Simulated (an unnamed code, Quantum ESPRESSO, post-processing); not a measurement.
# honeycomb ZnO, 1 layer: response to a perpendicular field, part 5 of 5

How does honeycomb ZnO, 1 layer respond to a gate-like field without added charge?

Quantum ESPRESSO 7.5; plane-wave DFT, PBE, GBRV ultrasoft pseudopotentials; geometry and cross-check by the unnamed code with PAW datasets.

So far. Step 13 (Band structure: field 0.4 V/Å): Upper empty bands that drop with the field can be states of the vacuum, held by the sawtooth; they depend on the cell's width. Step 13 (Band structure: field 0.4 V/Å): Along this path the valence top lies at Γ and the conduction bottom at Γ.

**14. Valence density**

plot_num = 0 writes the valence density.

Input file f0.rho.in:

```
&inputpp
  prefix = 'f0'
  outdir = './out'
  filplot = 'f0.rho.dat'
  plot_num = 0
/
```

Launch:

```bash
> OMP_NUM_THREADS=1 mpirun -n 4 pp.x -in f0.rho.in > f0.rho.out
```

Numbers of over 12 decimals in the logs are rounded to 6 here.

What it wrote:

```text
[banner, memory and clock lines left out]
Program POST-PROC v.7.5 starts

          URL

     ./out/f0.save/

     IMPORTANT: XC functional enforced from input :
     Exchange-correlation= PBE
                           (   1   4   3   4   0   0   0)
     Any further DFT definition will be discarded
     Please, verify this is what you really want

     negative rho (up, down):  5.248E-04 0.000E+00

     Adding external electric field

     Computed dipole along edir(3) :
        Dipole                0.0000 Ry au,          0.0000 Debye
        Dipole field          0.0000 Ry au,

        Potential amp.       -0.0000 Ry
        Total length         30.8403 bohr

     Calling punch_plot, plot_num =   0
     Writing data to file  f0.rho.dat
     Message from routine chdens:
     namelist plot not found or invalid, exiting
```

This step gave:

* electrons by integration: 26.00 e

Mean over planes. The valence density, planar mean by z:

```tsv
z (Å)	valence density, planar mean (e/Å³)
5	5.5e-5
6	0.00103
7	0.0214
8	0.788
9	0.788
10	0.0214
11	0.00103
12	5.5e-5
```

Valence density in the ca plane at fractional y = 0.333, with atoms of O within 0.2 Å of it. It is the smooth field of the valence electrons, not physical close to the nuclei.

Ten steps, logarithmic in the rise over the least value, from '0' (0.0 e/Å³) to '9' (6.7 e/Å³), each cell a mean:
```
00000000000000000002355431000000000000000000
00000000000000000012589741000000000000000000
00000000000000000013699852000000000000000000
00000000000000000012578741000000000000000000
00000000000000000001355421000000000000000000
00000000000000000001234320000000000000000000
00000000000000000001233310000000000000000000
00000000000000000001233321000000000000000000
```
Columns run along c (17.0 Å), rows up along a (3.3 Å). Atoms in or near the plane, at fractional coordinates: O at (0.50, 0.67).

The density integrates to 26.000 electrons, as the 26 of the input ask.

**15. Valence density**

Input file f2.rho.in:

```
&inputpp
  prefix = 'f2'
  outdir = './out'
  filplot = 'f2.rho.dat'
  plot_num = 0
/
```

Launch:

```bash
> OMP_NUM_THREADS=1 mpirun -n 4 pp.x -in f2.rho.in > f2.rho.out
```

**16. Charge moved by a field of 0.2 V/Å**

Numbers from this step:

| Item | Value |
| --- | --- |
| largest charge moved across a plane | 9.98e-4 e/Å² |
| dipole step | -0.4444 eV |

Planar mean against z:

z (Å), planar mean (e/Å³) and a bar from the least value:
```
      2.5    0.00000 ###############
      3.0    0.00000 ###############
      3.5    0.00000 ###############
      4.0    0.00000 ###############
      4.5    0.00000 ###############
      5.0    0.00001 ###############
      5.5    0.00003 ################
      6.0    0.00008 #################
      6.5    0.00021 ###################
      7.0    0.00048 ########################
      7.5    0.00080 ##############################
      8.0    0.00042 #######################
      8.5    0.00000 ###############
      9.0   -0.00045 #######
      9.5   -0.00080 
     10.0   -0.00047 ######
     10.5   -0.00020 ###########
     11.0   -0.00008 ##############
     11.5   -0.00003 ###############
     12.0   -0.00001 ###############
     12.5    0.00000 ###############
     13.0    0.00000 ###############
     13.5    0.00000 ###############
     14.0    0.00000 ###############
```

Running integral, electrons below z against z:

```tsv
z (Å)	running integral, electrons below z (e/Å²)
3.0	5.6e-8
3.5	1.7e-7
4.0	5.4e-7
4.5	1.7e-6
5.0	5.2e-6
5.5	1.6e-5
6.0	4.5e-5
6.5	1.2e-4
7.0	3.0e-4
7.5	6.4e-4
8.0	9.8e-4
8.5	9.7e-4
9.0	9.2e-4
9.5	5.4e-4
10.0	2.3e-4
10.5	8.8e-5
11.0	3.1e-5
11.5	1.0e-5
12.0	3.1e-6
12.5	9.4e-7
13.0	2.8e-7
13.5	8.0e-8
```

**17. Polarisability from the dipole between 0 and 0.1 V/A**

Read from the output:

| Item | Value |
| --- | --- |
| change of slope in the vacuum | 0.10000 eV/Å |
| polarisability a cell | 1.643 Å³ |
| sheet polarisability 4πα/A | 2.219 Å |

Table of change of the potential energy, second field less first by z:

z (Å), change of the potential energy, second field less first (eV) and a bar from the least value:
```
        0     -0.369 ######
        1     -0.639 
        2     -0.539 ##
        3     -0.439 #####
        4     -0.339 #######
        5     -0.239 #########
        6     -0.140 ############
        7     -0.051 ##############
        8     -0.006 ###############
        9      0.006 ###############
       10      0.052 ################
       11      0.141 ##################
       12      0.240 #####################
       13      0.340 #######################
       14      0.440 #########################
       15      0.540 ############################
       16      0.640 ##############################
```

**18. Dipole against field**

Table of dipole along the normal, dipole moment by applied field:

```tsv
applied field (V/Å)	dipole along the normal, dipole moment (e·Å)
0.000	0
0.100	0.0114
0.200	0.0229
0.400	0.0458
```

**19. Cross-check with the unnamed code: field 0.1 V/Å**

A second code with its own PAW datasets, on the same atoms.

Level of this step: plane-wave DFT, PBE, unnamed-code PAW (unnamed code).

Input file input.yaml:

```yaml
crystal:
  lattice:
    - [3.2776561345, 0.0, 0.0]
    - [-1.6388280673, 2.8385334774, 0.0]
    - [0.0, 0.0, 17.0]
  atoms:
    - { symbol: O, position: [0.6666666667, 0.3333333333, 0.4999999587] }
    - { symbol: Zn, position: [0.3333333333, 0.6666666667, 0.5000000413] }
kpoints:
  mp_grid: { grid: [12, 12, 1] }
hamiltonian:
  xc: pbe
scf:
  occupations: { method: fermi_dirac, width: 0.054 }
  convergence: { dr2_threshold: 1.0e-09 }
efield:
  axis: 3
  dipole_correction: true
  ramp_position: 0.97
  ramp_width: 0.04
  amplitude: 0.1
output:
  write_potential: true
  write_density: true
  volumetric_format: npy
```

Launch:

```bash
> dft run input.yaml --threads 4 --pin off --max-ram 8192MiB --backend cpu --events-out ev --progress --plain --runs-dir out
```

What it wrote:

```text
[...]
Crystal: 2 atoms, lattice volume = 158.164 Å³
Basis set: ecut = 420 eV, 3165 PW (Γ)
Bands: 13, of which v1, the nominal top of the filled ones, is band 9 counted from 1 (8 counted from 0)
Symmetry: 6 space group operations
k-points: 19 of 144 (time reversal used)
[...]
SCF iter   1: F=—  HF=-3888.512993 eV  |F-HF|=—  |Δ(HF+E_count)|=         —  Δρ=6.34e-2  dr2=7.44e0  ethr=3.10e-3  p=0.013 e·Å  D=1.44e-2 V/Å  ΔV_dip=-0.25 eV  dr2_dipole=2.50e-5  V_vac-E_F(+/−)=7.16/5.85 eV  ⟨swp⟩=6.2  Hψ=1542  notcnv=0
[...]
SCF iter  11: F=-3886.404379 eV  HF=-3886.404379 eV  |F-HF|=4.55e-13  |Δ(HF+E_count)|=  7.26e-10  Δρ=9.18e-8  dr2=7.88e-12  ethr=4.63e-12  p=0.011 e·Å  D=1.31e-2 V/Å  ΔV_dip=-0.22 eV  dr2_dipole=7.03e-15  V_vac-E_F(+/−)=4.95/3.62 eV  ⟨swp⟩=1.0  Hψ=739  notcnv=0
SCF 1 converged in 11 iterations: F = -3886.404379 eV  dr2 = 7.88e-12
[...]
SCF converged after 11 iterations
Free energy (F): -3886.404379 eV
[...]
Internal energy: -3886.404379 eV  (E = F + TS)
E sigma→0 (E₀):  -3886.404379 eV
Fermi energy:    -2.460069 eV
Dipole field:    D = 0.013083 V/Å  (p = 0.011436 e·Å, saw-weighted, corrected)
Work function:   not extracted (applied field tilts the vacuum); planar V_es + V_field profile in the machine report
[...]
--- Band table (eV; the first three rows and the last of 19) ---
  k-point 0: bands = [... 5 lower, -8.0813, -5.8579, -3.3142, -3.3142, -1.6589, 1.0868, 1.6922, 2.6186]
  k-point 1: bands = [... 5 lower, -8.0840, -5.7407, -3.7140, -3.4333, -1.2637, 1.1805, 1.8180, 2.7637]
  k-point 2: bands = [... 5 lower, -8.0832, -5.4351, -4.4889, -3.7585, -0.4939, 1.4442, 2.1965, 3.1902]
  k-point 18: bands = [... 5 lower, -7.4347, -7.0574, -6.9767, -4.0531, 3.4953, 3.9673, 5.6205, 6.2928]
```

Wall time 1.6 s (4 threads); peak memory 0.43 GiB; 5.5 s of CPU time.

Numbers from this step:

* free energy: -3886.4044 eV
* Fermi energy: -2.460 eV
* gap by band count: 1.655 eV
* dipole along the normal: 0.01144 e·Å

At 0.1 V/Å the unnamed code's dipole is 0.0114 e Å against 0.0114 from pw.x.

**20. The same in the unnamed code: field -0.1 V/Å**

input.yaml, as its differences from the input of step 19:

```diff
@@ -20,3 +20,3 @@
   ramp_width: 0.04
-  amplitude: 0.1
+  amplitude: -0.1
 output:
```

What it wrote:

```text
[...]
Crystal: 2 atoms, lattice volume = 158.164 Å³
Basis set: ecut = 420 eV, 3165 PW (Γ)
Bands: 13, of which v1, the nominal top of the filled ones, is band 9 counted from 1 (8 counted from 0)
Symmetry: 6 space group operations
k-points: 19 of 144 (time reversal used)
[...]
--- Band table (eV; the first three rows and the last of 19) ---
  k-point 0: bands = [... 5 lower, -8.1109, -5.8875, -3.3437, -3.3437, -1.6884, 1.0593, 1.7008, 2.6386]
  k-point 1: bands = [... 5 lower, -8.1136, -5.7703, -3.7435, -3.4628, -1.2932, 1.1526, 1.8276, 2.7821]
  k-point 2: bands = [... 5 lower, -8.1127, -5.4646, -4.5184, -3.7880, -0.5234, 1.4154, 2.2078, 3.2030]
  k-point 18: bands = [... 5 lower, -7.4643, -7.0869, -7.0063, -4.0827, 3.4658, 3.9378, 5.5910, 6.2633]
[key lines of the parts left out:]
SCF converged after 11 iterations
Free energy (F): -3886.404379 eV
Fermi energy:    -2.489620 eV
Dipole field:    D = -0.013087 V/Å  (p = -0.011439 e·Å, saw-weighted, corrected)
```

The job ended after 1.4 s (4 threads; peak memory 0.44 GiB).

This step gave:

| Quantity | Value |
| --- | --- |
| Fermi energy | -2.490 eV |
| dipole along the normal | -0.01144 e·Å |

**21. Dipole against field, the unnamed code**

Dipole along the normal, dipole moment against applied field:

```tsv
applied field (V/Å)	dipole along the normal, dipole moment (e·Å)
-0.1000	-0.0114
0.0000	-2.0e-6
0.1000	0.0114
```

**22. SCF with pw.x, with eopreg = 0.01**

A sensitivity test on the input.

Level of this step: plane-wave DFT, PBE, GBRV ultrasoft pseudopotentials (Quantum ESPRESSO 7.5).

Input file f1.w0.in:

```
&control
  prefix = 'f1.w0'
  outdir = './out'
  pseudo_dir = './pseudo'
  calculation = 'scf'
  tprnfor = .true.
  tefield = .true.
  dipfield = .true.
/
&system
  ibrav = 0
  nat = 2
  ntyp = 2
  ecutwfc = 40
  ecutrho = 200
  occupations = 'smearing'
  smearing = 'fd'
  degauss = 0.004
  edir = 3
  emaxpos = 0.97
  eopreg = 0.01
  eamp = 0.00194469
/
&electrons
  conv_thr = 1e-09
  mixing_beta = 0.4
  electron_maxstep = 120
  mixing_mode = 'plain'
/
ATOMIC_SPECIES
  O   15.9990  o_pbe_v1.2.uspp.F.UPF
  Zn  65.3800  zn_pbe_v1.uspp.F.UPF
CELL_PARAMETERS angstrom
  3.27765613452329 -0.00000000000000 0.00000000000000
  -1.63882806726165 2.83853347736708 0.00000000000000
  0.00000000000000 0.00000000000000 17.00000000000000
ATOMIC_POSITIONS crystal
  O   0.666666666667 0.333333333333 0.499999958694
  Zn  0.333333333333 0.666666666667 0.500000041306
K_POINTS automatic
  12 12 1 0 0 0
```

Launch:

```bash
> OMP_NUM_THREADS=1 mpirun -n 4 pw.x -nk 4 -in f1.w0.in > f1.w0.out
```

What it wrote:

```text
[banner, memory and clock lines left out]
Program PWSCF v.7.5 starts
[citation notice left out]

[...]
bravais-lattice index     =            0
     lattice parameter (alat)  =       6.1939  a.u.
     unit-cell volume          =    1067.3404 (a.u.)^3
     number of atoms/cell      =            2
     number of atomic types    =            2
     number of electrons       =        26.00
     number of Kohn-Sham states=           17
     kinetic-energy cutoff     =      40.0000  Ry
     charge density cutoff     =     200.0000  Ry
     scf convergence threshold =      1.0E-09
     mixing beta               =       0.4000
     number of iterations used =            8  plain     mixing
     Exchange-correlation= SLA  PW   PBE  PBE
                           (   1   4   3   4   0   0   0)

[...]
PseudoPot. # 1 for O  read from file:
     ./pseudo/o_pbe_v1.2.uspp.F.UPF
     Pseudo is Ultrasoft + core correction, Zval =  6.0
     Generated by new atomic code, or converted to UPF format
     Using radial grid of  737 points,  5 beta functions with:
                l(1) =   0
                l(2) =   0
                l(3) =   1
                l(4) =   1
                l(5) =   2
     Q(r) pseudized with  8 coefficients,  rinner =    0.900   0.900   0.900
                                                       0.900   0.900

     PseudoPot. # 2 for Zn read from file:
     ./pseudo/zn_pbe_v1.uspp.F.UPF
     Pseudo is Ultrasoft, Zval = 20.0
     Generated by new atomic code, or converted to UPF format
     Using radial grid of  943 points,  6 beta functions with:
                l(1) =   0
                l(2) =   0
                l(3) =   1
                l(4) =   1
                l(5) =   2
                l(6) =   2
     Q(r) pseudized with  8 coefficients,  rinner =    1.100   1.100   1.100
                                                       1.100   1.100

     atomic species   valence    mass     pseudopotential
     O                 6.00    15.99900     O ( 1.00)
     Zn               20.00    65.38000     Zn( 1.00)

     No symmetry found

[...]
number of k points=    74  Fermi-Dirac smearing, width (Ry)=  0.0040
[...]
Dense  grid:    50821 G-vectors     FFT dimensions: (  27,  27, 150)

     Smooth grid:    36573 G-vectors     FFT dimensions: (  25,  25, 135)

     Initial potential from superposition of free atoms

     starting charge      25.9999, renormalised to      26.0000

     negative rho (up, down):  5.516E-04 0.000E+00

     Adding external electric field

     Computed dipole along edir(3) :
        Dipole                0.0000 Ry au,          0.0000 Debye
        Dipole field          0.0000 Ry au,

        E field amplitude [Ha a.u.]:  1.9447E-03
        Potential amp.        0.1237 Ry
        Total length         31.8041 bohr

     Starting wfcs are   17 randomized atomic wfcs

     Self-consistent Calculation

     iteration #  1     ecut=    40.00 Ry     beta= 0.40
     Davidson diagonalization with overlap
     ethr =  1.00E-02,  avg # of iterations =  7.5

     negative rho (up, down):  4.824E-04 0.000E+00

     Adding external electric field

     Computed dipole along edir(3) :
        Dipole                0.0135 Ry au,          0.0342 Debye
        Dipole field          0.0002 Ry au,

        E field amplitude [Ha a.u.]:  1.9447E-03
        Potential amp.        0.1136 Ry
        Total length         31.8041 bohr

     total energy              =    -493.72314872 Ry
     estimated scf accuracy    <       0.57118379 Ry

     iteration #  2     ecut=    40.00 Ry     beta= 0.40
[...]
negative rho (up, down):  4.628E-04 0.000E+00

[...]
Dipole                0.0210 Ry au,          0.0535 Debye
[...]
E field amplitude [Ha a.u.]:  1.9447E-03
[...]
total energy              =    -493.87142243 Ry
     estimated scf accuracy    <       0.08554948 Ry

     iteration #  3     ecut=    40.00 Ry     beta= 0.40
[...]
negative rho (up, down):  5.236E-04 0.000E+00

[...]
Dipole                0.0201 Ry au,          0.0512 Debye
[...]
E field amplitude [Ha a.u.]:  1.9447E-03
[...]
total energy              =    -493.88239144 Ry
     estimated scf accuracy    <       0.00636775 Ry

     iteration #  4     ecut=    40.00 Ry     beta= 0.40
[...]
negative rho (up, down):  5.368E-04 0.000E+00

[...]
Dipole                0.0213 Ry au,          0.0541 Debye
[...]
E field amplitude [Ha a.u.]:  1.9447E-03
[...]
total energy              =    -493.88274913 Ry
     estimated scf accuracy    <       0.00023344 Ry

     iteration #  5     ecut=    40.00 Ry     beta= 0.40
[...]
negative rho (up, down):  5.219E-04 0.000E+00

[...]
Dipole                0.0215 Ry au,          0.0547 Debye
[...]
E field amplitude [Ha a.u.]:  1.9447E-03
[...]
total energy              =    -493.88277674 Ry
     estimated scf accuracy    <       0.00001919 Ry

     iteration #  6     ecut=    40.00 Ry     beta= 0.40
[...]
negative rho (up, down):  5.221E-04 0.000E+00

[...]
Dipole                0.0216 Ry au,          0.0548 Debye
[...]
E field amplitude [Ha a.u.]:  1.9447E-03
[...]
total energy              =    -493.88278118 Ry
     estimated scf accuracy    <       0.00000392 Ry

     iteration #  7     ecut=    40.00 Ry     beta= 0.40
[...]
negative rho (up, down):  5.221E-04 0.000E+00

[...]
Dipole                0.0216 Ry au,          0.0549 Debye
[...]
E field amplitude [Ha a.u.]:  1.9447E-03
[...]
total energy              =    -493.88278154 Ry
     estimated scf accuracy    <       0.00000043 Ry

     iteration #  8     ecut=    40.00 Ry     beta= 0.40
[...]
negative rho (up, down):  5.229E-04 0.000E+00

[...]
Dipole                0.0216 Ry au,          0.0549 Debye
[...]
E field amplitude [Ha a.u.]:  1.9447E-03
[...]
total energy              =    -493.88278154 Ry
     estimated scf accuracy    <       0.00000007 Ry

     iteration #  9     ecut=    40.00 Ry     beta= 0.40
[...]
negative rho (up, down):  5.234E-04 0.000E+00

[...]
Dipole                0.0216 Ry au,          0.0549 Debye
[...]
E field amplitude [Ha a.u.]:  1.9447E-03
[...]
total energy              =    -493.88278156 Ry
     estimated scf accuracy    <       0.00000003 Ry

     iteration # 10     ecut=    40.00 Ry     beta= 0.40
[...]
negative rho (up, down):  5.237E-04 0.000E+00

[...]
Dipole                0.0216 Ry au,          0.0549 Debye
[...]
E field amplitude [Ha a.u.]:  1.9447E-03
[...]
total energy              =    -493.88278156 Ry
     estimated scf accuracy    <          1.0E-09 Ry

     iteration # 11     ecut=    40.00 Ry     beta= 0.40
[...]
negative rho (up, down):  5.245E-04 0.000E+00

[...]
Dipole                0.0216 Ry au,          0.0549 Debye
[...]
E field amplitude [Ha a.u.]:  1.9447E-03
[...]
End of self-consistent calculation

          k = 0.0000 0.0000 0.0000 (  4613 PWs)   bands (ev):

  -126.8517 -81.1897 -80.9652 -80.9652 -20.5179  -9.2474  -9.2474  -7.8236
    -7.8126  -7.8126  -5.6039  -3.0774  -3.0774  -1.3844   1.2357   1.6274
     2.6643

          k = 0.0000 0.0962 0.0000 (  4565 PWs)   bands (ev):

  -126.8517 -81.1897 -80.9654 -80.9653 -20.4862  -9.2597  -9.2009  -7.8659
    -7.8153  -7.8153  -5.4862  -3.4756  -3.1967  -0.9923   1.3423   1.7419
     2.8112

[...]
the Fermi energy is    -2.2046 ev

!    total energy              =    -493.88278157 Ry
     estimated scf accuracy    <          3.7E-11 Ry
     smearing contrib. (-TS)   =      -0.00000000 Ry
     internal energy E=F+TS    =    -493.88278157 Ry

     The total energy is F=E-TS. E is the sum of the following terms:
     one-electron contribution =   -1543.69194862 Ry
     hartree contribution      =     771.19459507 Ry
     xc contribution           =     -49.52692261 Ry
     ewald contribution        =     328.14157307 Ry
     electric field correction =      -0.00007847 Ry

     convergence has been achieved in  11 iterations

     negative rho (up, down):  5.245E-04 0.000E+00

     Forces acting on atoms (cartesian axes, Ry/au):

     atom    1 type  1   force =     0.00000002    0.00000005   -0.00124921
     atom    2 type  2   force =    -0.00000002   -0.00000005    0.00124921

     Total force =     0.001767     Total SCF correction =     0.000009

[...]
```

Beside the run it was changed from:

```tsv
quantity	this run	unchanged run	difference
dipole along the normal (e·Å)	0.01143	0.01141	2.1e-5
free energy (eV)	-6719.618	-6719.618	0
SCF iterations	11	7
```

The free energy moves by +0 meV an atom.

This run starts from superposed atoms, the unchanged one from a saved density, so their iteration counts don't compare.

The physical values in this table move by up to 0.18 %.

**23. A check by hand**

α = Δp/E = (0.01141 − (0.00000)) e Å / 0.1 V/Å = 0.1141 e Å²/V; times e/(4πε₀) = 14.40 V Å this is 1.643 Å³. With A = 9.304 Å², 4πα/A = 2.219 Å.

**24. Results**

* polarisability along the normal, a cell: 1.64 Å³
* sheet polarisability 4πα/A: 2.22 Å
* dipole without a field: 0 e·Å
* Kohn-Sham ionisation potential, upper face: 5.21 eV
* gap along the path at 0 V/Å: 1.69 eV
* gap along the path at 0.2 V/Å: 1.69 eV
* gap along the path at 0.4 V/Å: 1.67 eV

**Reading.** The sheet answers a field with a polarisability of 1.64 Å³ a cell, or 4πα/A = 2.22 Å (PBE, GBRV ultrasoft). In pw.x the dipole follows the field linearly over the range tried. A perfect conductor 2.22 Å thick would screen alike; the outer atoms lie 0.00 Å apart. At 0.1 V/Å the sheet takes 0.222 eV off the potential drop. At 0.2 V/Å the gap along the path is unchanged within 0.01 eV. Quantum ESPRESSO and the unnamed code give 1.643 and 1.647 Å³ for the polarisability (pw.x from 0 and 0.1 V/Å, the unnamed code from ±0.1 V/Å), which agree. The ions stay at their zero-field places, so this is the electrons' response alone. Semilocal gaps are too small, and in strong fields empty levels can belong to the vacuum.

[Logs are printed without paths, hosts, clocks, repeated set-up lines and the standing remarks that a program may print on its own settings, such as how far it seeks lower states.]

[Hosts, paths, dates, database ids (printed as entryN), source tags and the programs' standing remarks are cut or masked in the printed files.]

[Maps of the electrostatic potential energy from the unnamed code leave out the sawtooth potential of an applied field or a dipole correction, so their vacuum need not be flat; planar profiles and work functions include it.]
